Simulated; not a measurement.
# Spin valve Rh(100) / 2 Fe(100) / 4 Rh(100) / 2 Fe(100) / Rh(100) and its spacer series

Aim: conductance with parallel and antiparallel films against the spacer's thickness, first Rh(100) / 2 Fe(100) / 4 Rh(100) / 2 Fe(100) / Rh(100).

Method: plane-wave DFT, PBE, PAW files, collinear spin; ballistic transport by layer matching (Landauer), zero bias; PAW set soft_1.

In doubt: warnings of the run leave room for a lower electronic state, so energies may not be the lowest and differences between runs may mislead.

## 1. The structure

The cell holds 16 atoms: 12 Rh and 4 Fe. Its edges and angles: a = 2.689 Å, b = 2.689 Å, c = 29.332 Å, α = 90.0°, β = 90.0°, γ = 90.0°. It derives from Rh and Fe. Regions: lead, 8 atoms (8 Rh); films, 8 atoms (4 Fe and 4 Rh). The structure is stacked along c, and the current runs across the ab planes.

## 2. Parallel, 4-layer spacer

Two magnetic films with parallel starting moments sit in the lead. A narrow smearing and a dense mesh are used since the coupling energy is a small difference of large numbers. Energies from -0.27 to 0.27 eV in steps of 0.036 eV cover the slope of the Fermi function at 300 K, so the program can form a conductance.

File input.yaml:

```yaml
crystal:
  lattice:
    - [2.6891977995, 0.0, 0.0]
    - [0.0, 2.6891977995, 0.0]
    - [0.0, 0.0, 29.3324887881]
  atoms:
    - { symbol: Rh, position: [0.0, 0.0, 0.0324137173] }
    - { symbol: Rh, position: [0.5, 0.5, 0.097241152] }
    - { symbol: Rh, position: [0.0, 0.0, 0.1620685866] }
    - { symbol: Rh, position: [0.5, 0.5, 0.2268960213] }
    - { symbol: Fe, position: [0.0, 0.0, 0.2870685866], spin: 3.0 }
    - { symbol: Fe, position: [0.5, 0.5, 0.3425862827], spin: 3.0 }
    - { symbol: Rh, position: [0.0, 0.0, 0.402758848] }
    - { symbol: Rh, position: [0.5, 0.5, 0.4675862827] }
    - { symbol: Rh, position: [0.0, 0.0, 0.5324137173] }
    - { symbol: Rh, position: [0.5, 0.5, 0.597241152] }
    - { symbol: Fe, position: [0.0, 0.0, 0.6574137173], spin: 3.0 }
    - { symbol: Fe, position: [0.5, 0.5, 0.7129314134], spin: 3.0 }
    - { symbol: Rh, position: [0.0, 0.0, 0.7731039787] }
    - { symbol: Rh, position: [0.5, 0.5, 0.8379314134] }
    - { symbol: Rh, position: [0.0, 0.0, 0.902758848] }
    - { symbol: Rh, position: [0.5, 0.5, 0.9675862827] }
magnetization:
  spin_polarized: true
kpoints:
  mp_grid: { grid: [15, 15, 1] }
hamiltonian:
  xc: pbe
  pseudopotentials: { kind: paw, paw: { folder: soft_1 } }
scf:
  occupations: { method: fermi_dirac, width: 0.05 }
output:
  transmission:
    leads: [[0, 1]]
    kmesh: [24, 24]
    e_range: [-0.27, 0.27]
    de: 0.036
  write_potential: true
  write_density: true
  volumetric_format: npy
```

Run with:

```
> dft run input.yaml --threads 8 --pin off --max-ram 15360MiB --backend cpu --events-out ev --progress --plain --runs-dir out
```

Numbers of over 12 decimals in the logs are rounded to 6 here.

What it wrote:

```text
Engine: dft, x86_64-unknown-linux-gnu
Pseudopotentials: kind: paw
Pseudopotential: Rh, paw, valence charge 17, recommended cutoff 420 eV (normal), soft_1/Rh.paw
Pseudopotential: Fe, paw, valence charge 16, recommended cutoff 420 eV (normal), soft_1/Fe.paw
Functional definition: PBE
  parameter kappa = 0.804
  parameter beta = 0.066725
  exchange = pbe_x(kappa = kappa, mu = beta*pi^2/3)
  correlation = pbe_c(beta = beta)
Crystal: 16 atoms, lattice volume = 212.126 Å³
Basis set: ecut = 420 eV, 4199 PW (Γ)
Bands: 168, of which v1, the nominal top of the filled ones, is band 134 counted from 1 (133 counted from 0)
Symmetry: 16 space group operations
Space group: P4/nmm (ITA 129), of the structure as read, at distance tolerance 6.0e-5 Å
Magnetic group: BNS 129.411 (UNI 1071), of the structure as read, at distance tolerance 6.0e-5 Å
k-points: 36 of 225
Non-local potential: Rh, projectors of the file, l = 0: 3, l = 1: 2, l = 2: 2, l = 3: 1
Non-local potential: Fe, projectors of the file, l = 0: 3, l = 1: 2, l = 2: 3, l = 3: 1
PAW form: soft (Blöchl's): semilocal exchange-correlation on the pseudo side does not see the compensation charge
PAW one-centre angular grid: Rh, 590 points (default); XC on 64 Gauss nodes
PAW one-centre angular grid: Fe, 590 points (default); XC on 64 Gauss nodes
Initial density: superposition of atomic densities (chi_scale 0.1, normalization cell)
Starting moments: Σ|m| = 12 μB on 4 of 16 sites
Initial wavefunctions: pseudopotential atomic-orbital guess
Functional: x = pbe(κ = 0.804, μ = 0.219515), c = pbe(β = 0.066725)
SCF iter   1: F=—  HF=-94761.377983 eV  |F-HF|=—  |Δ(HF+E_count)|=         —  Δρ=6.81e-2 (↑6.48e-2 ↓6.81e-2)  dr2=1.27e2  dr2_m=1.50e0  M=8.790 μB ∫|m|=9.467 μB  β_m=0.30  ethr=3.10e-3  ⟨swp⟩=4.4  Hψ=36102  notcnv=0  defer=211
Mixer restart at iter 1: flushing history
preconditioner: auto → Kerker (q_TF=auto, 2.837 Å⁻¹)  [metal: Δε(μ)=0.002 eV  Ē_g=6.942 eV  σ=0.050 eV  W_gap=0.01  n_scr=86 (ndim 8)  ℏωp=30.2 eV  f_vac=0.000  D(μ)=19.13/eV (n_scr^D=244)]
spin=Collinear: Kerker preconditioning applied to the charge; magnetization (m = ρ↑ − ρ↓) channel mixes plain (no charge-response kernel on spin).
SCF iter   2: F=—  HF=-94757.908729 eV  |F-HF|=—  |Δ(HF+E_count)|=    3.47e0  Δρ=4.09e-2 (↑3.67e-2 ↓4.09e-2)  dr2=5.31e1  dr2_m=4.53e-1  M=9.090 μB ∫|m|=9.931 μB  β_m=0.49  ethr=3.10e-3  ⟨swp⟩=2.0  Hψ=19149  notcnv=0  defer=939
SCF iter   3: F=—  HF=-94757.249793 eV  |F-HF|=—  |Δ(HF+E_count)|=   6.59e-1  Δρ=1.99e-2 (↑1.99e-2 ↓1.42e-2)  dr2=2.15e1  dr2_m=1.78e-1  M=10.231 μB ∫|m|=11.261 μB  β_m=0.52  ethr=3.10e-3  ⟨swp⟩=2.1  Hψ=19432  notcnv=0  defer=945
SCF iter   4: F=—  HF=-94757.102868 eV  |F-HF|=—  |Δ(HF+E_count)|=   1.47e-1  Δρ=1.15e-2 (↑1.15e-2 ↓9.22e-3)  dr2=7.32e0  dr2_m=9.72e-2  M=10.111 μB ∫|m|=11.290 μB  β_m=0.74  ethr=3.10e-3  ⟨swp⟩=1.2  Hψ=13944  notcnv=0  defer=925
SCF iter   5: F=—  HF=-94757.051100 eV  |F-HF|=—  |Δ(HF+E_count)|=   5.18e-2  Δρ=1.37e-2 (↑1.37e-2 ↓1.31e-2)  dr2=1.29e1  dr2_m=7.41e-2  M=10.687 μB ∫|m|=12.019 μB  β_m=0.57  ethr=2.73e-3  ⟨swp⟩=2.0  Hψ=13131  notcnv=0  defer=980
SCF iter   6: F=—  HF=-94756.937188 eV  |F-HF|=—  |Δ(HF+E_count)|=   1.14e-1  Δρ=6.43e-3 (↑4.99e-3 ↓6.43e-3)  dr2=1.52e0  dr2_m=4.69e-2  M=10.629 μB ∫|m|=12.033 μB  β_m=0.78  ethr=2.73e-3  ⟨swp⟩=1.1  Hψ=13961  notcnv=0  defer=961
SCF iter   7: F=—  HF=-94757.023696 eV  |F-HF|=—  |Δ(HF+E_count)|=   8.65e-2  Δρ=6.43e-3 (↑5.39e-3 ↓6.43e-3)  dr2=2.39e0  dr2_m=6.30e-3  M=10.872 μB ∫|m|=12.358 μB  β_m=0.72  ethr=5.67e-4  ⟨swp⟩=2.0  Hψ=13091  notcnv=0  defer=990
SCF iter   8: F=—  HF=-94757.040261 eV  |F-HF|=—  |Δ(HF+E_count)|=   1.66e-2  Δρ=7.40e-3 (↑7.40e-3 ↓7.38e-3)  dr2=1.48e0  dr2_m=1.88e-3  M=10.827 μB ∫|m|=12.285 μB  β_m=0.51  ethr=5.67e-4  ⟨swp⟩=2.0  Hψ=13158  notcnv=0  defer=990
SCF iter   9: F=—  HF=-94756.983477 eV  |F-HF|=—  |Δ(HF+E_count)|=   5.68e-2  Δρ=2.18e-3 (↑1.77e-3 ↓2.18e-3)  dr2=5.46e-2  dr2_m=4.38e-4  M=10.836 μB ∫|m|=12.289 μB  β_m=0.50  ethr=5.52e-4  ⟨swp⟩=1.9  Hψ=14398  notcnv=0  defer=990
[...]
SCF iter  14: F=—  HF=-94756.984818 eV  |F-HF|=—  |Δ(HF+E_count)|=   1.39e-6  Δρ=8.77e-5 (↑8.04e-5 ↓8.77e-5)  dr2=2.25e-4  dr2_m=4.63e-6  M=10.839 μB ∫|m|=12.323 μB  β_m=0.47  ethr=1.20e-7  ⟨swp⟩=1.0  Hψ=12096  notcnv=0  defer=997
SCF iter  15: F=—  HF=-94756.984828 eV  |F-HF|=—  |Δ(HF+E_count)|=   1.09e-5  Δρ=5.46e-5 (↑4.18e-5 ↓5.46e-5)  dr2=7.66e-5  dr2_m=1.37e-6  M=10.839 μB ∫|m|=12.326 μB  β_m=0.58  ethr=8.40e-8  ⟨swp⟩=1.0  Hψ=12096  notcnv=0  defer=997
SCF iter  16: F=—  HF=-94756.984832 eV  |F-HF|=—  |Δ(HF+E_count)|=   3.20e-6  Δρ=4.19e-5 (↑2.96e-5 ↓4.19e-5)  dr2=1.57e-5  dr2_m=8.91e-7  M=10.841 μB ∫|m|=12.328 μB  β_m=0.53  ethr=2.86e-8  ⟨swp⟩=2.0  Hψ=13962  notcnv=0  defer=997
SCF iter  17: F=—  HF=-94756.984833 eV  |F-HF|=—  |Δ(HF+E_count)|=   1.03e-6  Δρ=1.52e-5 (↑1.52e-5 ↓1.44e-5)  dr2=2.76e-6  dr2_m=3.23e-7  M=10.841 μB ∫|m|=12.330 μB  β_m=0.75  ethr=5.86e-9  ⟨swp⟩=2.0  Hψ=14302  notcnv=0  defer=997
SCF iter  18: F=—  HF=-94756.984833 eV  |F-HF|=—  |Δ(HF+E_count)|=   5.20e-7  Δρ=2.26e-5 (↑2.26e-5 ↓1.73e-5)  dr2=2.11e-5  dr2_m=4.99e-8  M=10.841 μB ∫|m|=12.330 μB  β_m=0.53  ethr=1.03e-9  ⟨swp⟩=1.3  Hψ=12407  notcnv=0  defer=997  recentre
SCF iter  19: F=—  HF=-94756.984833 eV  |F-HF|=—  |Δ(HF+E_count)|=   3.00e-7  Δρ=8.36e-6 (↑7.72e-6 ↓8.36e-6)  dr2=2.29e-6  dr2_m=1.34e-8  M=10.840 μB ∫|m|=12.330 μB  β_m=0.44  ethr=1.03e-9  ⟨swp⟩=1.2  Hψ=12165  notcnv=0  defer=997
SCF iter  20: F=—  HF=-94756.984833 eV  |F-HF|=—  |Δ(HF+E_count)|=   5.72e-8  Δρ=3.58e-6 (↑2.67e-6 ↓3.58e-6)  dr2=1.08e-7  dr2_m=1.01e-8  M=10.841 μB ∫|m|=12.330 μB  β_m=0.41  ethr=8.56e-10  ⟨swp⟩=1.0  Hψ=12096  notcnv=0  defer=997
SCF iter  21: F=—  HF=-94756.984833 eV  |F-HF|=—  |Δ(HF+E_count)|=   6.74e-9  Δρ=2.06e-6 (↑1.65e-6 ↓2.06e-6)  dr2=7.31e-8  dr2_m=4.98e-9  M=10.841 μB ∫|m|=12.331 μB  β_m=0.59  ethr=4.03e-11  ⟨swp⟩=1.7  Hψ=13002  notcnv=0  defer=997
SCF iter  22: F=—  HF=-94756.984833 eV  |F-HF|=—  |Δ(HF+E_count)|=   8.35e-9  Δρ=2.07e-6 (↑2.07e-6 ↓1.91e-6)  dr2=1.34e-7  dr2_m=1.07e-9  M=10.841 μB ∫|m|=12.331 μB  β_m=0.48  ethr=2.73e-11  ⟨swp⟩=1.1  Hψ=12107  notcnv=0  defer=997
SCF iter  23: F=-94756.984833 eV  HF=-94756.984833 eV  |F-HF|=4.31e-8  |Δ(HF+E_count)|=   2.36e-9  Δρ=1.28e-6 (↑6.37e-7 ↓1.28e-6)  dr2=4.41e-8  dr2_m=9.16e-10  M=10.841 μB ∫|m|=12.331 μB  ethr=2.73e-11  ⟨swp⟩=7.7  Hψ=37504  notcnv=0
SCF 1 converged in 23 iterations: F = -94756.984833 eV  dr2 = 4.41e-8
  greatest PAW one-centre occupation: 1.001 electrons in one spin orbital (limit 2), on the Fe atom at site 10 (counted from 0), in its partial waves of l = 1
WARN: an SCF from antiferromagnetic starting moments (0.00, 0.00, 0.00, 0.00, -3.00, -3.00, 0.00, 0.00, 0.00, 0.00, 3.00, 3.00, 0.00, 0.00, 0.00, 0.00 Bohr magnetons, atom by atom) was not made, by what the run has read of turns of its moments that order reads lower: the deck asks for what bars it, or types moments that do (magnetization.spin_polarized, in the input reference, names some of the keys), or the run goes [...]
transmission: 955 of 9464 steps passed
transmission: 1907 of 9464 steps passed
[...]
transmission: 9464 of 9464 steps passed
SCF converged after 23 iterations
Magnetization: 10.8406 μB (139.4203 up, 128.5797 down)
Absolute magnetization: 12.3328 μB (∫|ρ↑−ρ↓|, with the PAW one-centre terms)
Spin contamination: 1.2609 ħ² per cell (⟨S²⟩ above its minimum at these occupations)
Per-site moments (μB) at R_I (Å): [(0.018408, 1.109294), (-0.016039, 1.109294), (-0.104973, 1.109294), (0.193736, 1.070209), (2.620773, 1.032719), (2.628537, 1.032719), (0.219899, 1.070209), (-0.119126, 1.109294), (-0.119126, 1.109294), (0.219899, 1.070209), (2.628537, 1.032719), (2.620773, 1.032719), (0.193736, 1.070209), (-0.104973, 1.109294), (-0.016039, 1.109294), (0.018408, 1.109294)]
Free energy (F): -94756.984833 eV
Harris-Foulkes:  -94756.984833 eV  (|F-HF|=4.31e-8)
Internal energy: -94756.807041 eV  (E = F + TS)
E sigma→0 (E₀):  -94756.895937 eV
Entropy (-TS):   -0.177792 eV (-11.112 meV/atom)
Fermi energy:    21.407291 eV
--- Per-component energies (eV) ---
  E_band       = -1894.308324
  E_kinetic    = 7770.412416
  E_local      = -26685.718677  (includes V_loc(G=0)·N_el)
  E_nonlocal   = 4740.215466
  E_hartree    = 10331.065811
  E_xc         = -2865.659601
  E_vxc        = -3609.418579  (∫ρ·V_xc dr)
  E_paw        = -48770.046445  (= ΣΔE_a)
  E_vpaw       = -4771.921640  (= ΣTr[D̂ρ^β])
  E_aug_tail   = -0.004092  (compensation charges beyond the density's cutoff)
  E_ewald      = -39277.071919
  E_smearing   = -0.177792  (= −TS)
  E_closure    = 0.000000  (closes the sum)
  Σ components = -94756.984833   (vs F -94756.984833, Δ=0.00e0)
--- Band table (eV; the first three rows and the last of 72) ---
  k-point 0 ↑: bands = [... 130 lower, 20.5292, 20.5965, 20.5965, 20.6463, 20.6517, 20.6780, 20.8598, 21.0400, ... 30 higher]
  k-point 1 ↑: bands = [... 130 lower, 20.4286, 20.4786, 20.6364, 20.6518, 20.6595, 20.7707, 20.8551, 20.9322, ... 30 higher]
  k-point 2 ↑: bands = [... 130 lower, 20.3369, 20.4056, 20.4335, 20.5460, 20.5472, 20.6071, 20.7066, 20.7253, ... 30 higher]
  k-point 35 ↓: bands = [... 130 lower, 22.4934, 22.5194, 22.5368, 22.7975, 23.0187, 23.1151, 23.1700, 23.1830, ... 30 higher]
--- Transmission ---
  basis      : 69 plane waves across, 52 finite elements along
  points     : 91, standing for a mesh of 24 x 24
  filling    : by the input's occupations and mesh, since the crystals that have channels conduct as metals do. If one of these is a semiconductor, that mesh has misplaced its level
  energies   : 16 from -0.270000 to 0.270000 eV about the Fermi level, 0.036000 eV apart; the leads are filled to 0.000000 eV, and channels, transmission and decay are at 0.018000 eV
  crystal 0  : Rh1, at the sites [0, 1], period 1.9016 Å, over 15.21 Å; its Hamiltonian steps by up to 10.5 meV
    offset         : up to 0.0000 Å between an atom of the period and one for which it stands
    filled         : 5.5 meV over the level at which it is neutral
    channels       : 2.152778e0 up, 2.180556e0 down
    conductance    : 2.3213e15 S/m² at 300 K; may be off by some 0.0 % by where its bands' edges are placed, 6.3 % from the k-mesh, 0.1 % from the distance to neutral
    slowest decay  : 0.0140 /Å at (0.4167, 0.2917)
  junction   : crystal 0 to crystal 0, 0.70 to 28.13 Å
    transmission   : 7.930527e-1 up, 4.371980e-1 down
    conductance    : 6.7913e14 S/m² at 300 K (6.1420e14 on every other point, 6.7639e14 on every other energy)
    error estimate : 0.4 % from the energy spacing and 0.0 % from band edges of the leads and from resonances (wavevectors taken as independent; lower de), 7.5 % from the k-mesh, 279.1 % from the steps of its leads' Hamiltonians or their offsets (lay more layers), 0.1 % from the distance to neutral
    resistance     : 9.9624e-4 Ω µm² beyond half of each lead's own
```

Run time: 3.3 min. Hardware: 8 threads of Intel Xeon at 2.70GHz, shared host; peak memory 2.7 GiB.

In the SCF lines HF is the Harris–Foulkes energy and dr2 the Hartree energy of the density residual, in eV; the loop may stop once dr2 is under the threshold and the program's other checks hold. Hψ counts applications of the Hamiltonian.

This step gave:

```
free energy                                                                : -94756.9848 eV
energy at zero smearing                                                    : -94756.8959 eV
Fermi energy                                                               : 21.41 eV
magnetization                                                              : 10.84 μB
absolute magnetization                                                     : 12.33 μB
cell area                                                                  : 7.232 Å²
step of the lead's potential                                               : 10.5 meV
ballistic conductance of the lead                                          : 2.32e15 S/m²
estimated errors of the lead's conductance                                 : 0, 6.3, 0.1 % (band edges, k-mesh, distance from neutral)
lead conductance per cell                                                  : 2.167 G₀
conductance of the junction                                                : 6.79e14 S/m²
junction conductance per cell                                              : 0.6339 G₀
estimated errors of the junction's conductance                             : 0.4, 0, 7.5, 279.1, 0.1 % (energy step, band edges, k-mesh, leads' steps, distance from neutral)
area resistance that the stack adds (contact term taken off, spin by spin) : 0.9962 fΩ m²
```

Per spin. The transmission, zone mean by energy, zero at the Fermi level:

| energy (eV) | T up | T down |
| --- | --- | --- |
| -0.270 | 1.01 | 0.370 |
| -0.234 | 0.992 | 0.399 |
| -0.198 | 0.957 | 0.405 |
| -0.162 | 0.935 | 0.371 |
| -0.126 | 0.921 | 0.397 |
| -0.090 | 0.883 | 0.440 |
| -0.054 | 0.813 | 0.451 |
| -0.018 | 0.833 | 0.458 |
| 0.018 | 0.793 | 0.437 |
| 0.054 | 0.771 | 0.499 |
| 0.090 | 0.791 | 0.516 |
| 0.126 | 0.775 | 0.533 |
| 0.162 | 0.748 | 0.553 |
| 0.198 | 0.734 | 0.558 |
| 0.234 | 0.719 | 0.579 |
| 0.270 | 0.720 | 0.602 |

Per spin. The open channels, zone mean by energy, zero at the Fermi level:

| energy (eV) | lead up | lead down |
| --- | --- | --- |
| -0.270 | 2.10 | 2.10 |
| -0.234 | 2.15 | 2.12 |
| -0.198 | 2.17 | 2.17 |
| -0.162 | 2.15 | 2.13 |
| -0.126 | 2.19 | 2.16 |
| -0.090 | 2.17 | 2.15 |
| -0.054 | 2.18 | 2.16 |
| -0.018 | 2.12 | 2.17 |
| 0.018 | 2.15 | 2.18 |
| 0.054 | 2.17 | 2.17 |
| 0.090 | 2.26 | 2.28 |
| 0.126 | 2.33 | 2.33 |
| 0.162 | 2.38 | 2.38 |
| 0.198 | 2.38 | 2.40 |
| 0.234 | 2.39 | 2.36 |
| 0.270 | 2.33 | 2.35 |

Transmission over k1 and k2. At -0.0180 eV from the Fermi level (the log's summary may quote the solved energy on the other side of it), spin up.

Values, 12 rows by 16 columns, each cell a mean:
```
1.93 1.48 1.01 0.59 0.69 0.20 0.32 0.28 0.21 0.43 0.19 0.20 0.76 0.76 1.13 1.65
1.35 0.96 0.40 0.56 0.71 0.86 0.52 0.78 0.46 0.75 0.57 0.84 0.65 0.47 0.57 1.02
0.29 0.61 0.75 0.61 0.97 1.09 1.12 0.70 0.89 0.71 1.24 1.09 0.85 0.47 0.79 0.74
0.78 0.17 0.86 1.00 1.10 1.08 1.18 1.23 1.49 1.21 1.14 1.09 1.09 0.92 0.62 0.23
0.08 0.45 0.66 0.73 1.11 1.21 1.26 0.95 1.40 0.99 1.34 1.17 1.04 0.52 0.76 0.31
0.66 0.17 0.48 0.80 0.99 1.47 1.35 1.24 1.14 1.15 1.52 1.38 0.84 0.77 0.27 0.22
0.62 0.43 0.76 0.70 0.85 1.28 1.11 0.93 1.21 0.74 1.39 1.17 0.72 0.74 0.68 0.28
0.10 0.21 0.70 0.94 1.22 1.12 1.24 1.34 1.62 1.44 1.10 1.14 1.22 0.72 0.61 0.18
0.85 0.54 0.82 0.79 1.07 1.09 1.18 0.90 1.13 0.91 1.24 1.10 1.01 0.64 0.83 0.58
0.75 0.59 0.49 0.54 0.67 0.99 0.62 0.75 0.78 0.70 0.75 0.93 0.55 0.56 0.44 0.76
1.67 1.11 0.73 0.44 0.82 0.48 0.67 0.58 0.17 0.73 0.53 0.50 0.80 0.44 0.91 1.25
1.98 1.87 1.31 0.67 0.68 0.49 0.09 0.61 0.47 0.38 0.10 0.81 0.44 0.92 1.52 1.93
```
Columns: k1 (b1) from -0.5 to 0.458; rows upwards: k2 (b2) from -0.5 to 0.458.

Open channels over k1 and k2. At -0.0180 eV from the Fermi level (the log's summary may quote the solved energy on the other side of it), spin up.

Ten even steps from '0' (0.00) to '9' (4.00):
```
999552225555955552225599
997720222555555522202779
557557777795559777775575
552522222277977222222525
020725555555555555552702
022725555555555555552722
522725555555555555552722
552725555555555555552725
555725555557775555552755
555975555579997555557955
555575555799999755557555
995595555799999755559559
555575555799999755557555
555975555579997555557955
555725555557775555552755
552725555555555555552725
522725555555555555552722
022725555555555555552722
020725555555555555552702
552522222277977222222525
557557777795559777775575
997720222555555522202779
999552225555955552225599
999550055555955555005599
```
Columns: k1 (b1) from -0.5 to 0.458; rows upwards: k2 (b2) from -0.5 to 0.458.

The lead's potential steps by 10 meV from period to period, small in itself. The program estimates the junction's conductance to 7.5 % from the k-mesh, 0.1 % from the leads' distance from neutral and 279 % from their steps; more lead layers would test the latter.

By hand: 1/G − 1/G_lead = 1/0.6791 − 1/2.321 = 1.04 fΩ m² with G in 10¹⁵ S/m²; the program, which takes the two spins apart, gives 0.996.

[end of part 1 of 3]

[Logs are printed without paths, hosts, clocks, repeated set-up lines and the standing remarks that a program may print on its own settings, such as how far it seeks lower states.]

[Hosts, paths, dates, database ids (printed as entryN), source tags and the programs' standing remarks are cut or masked in the printed files.]
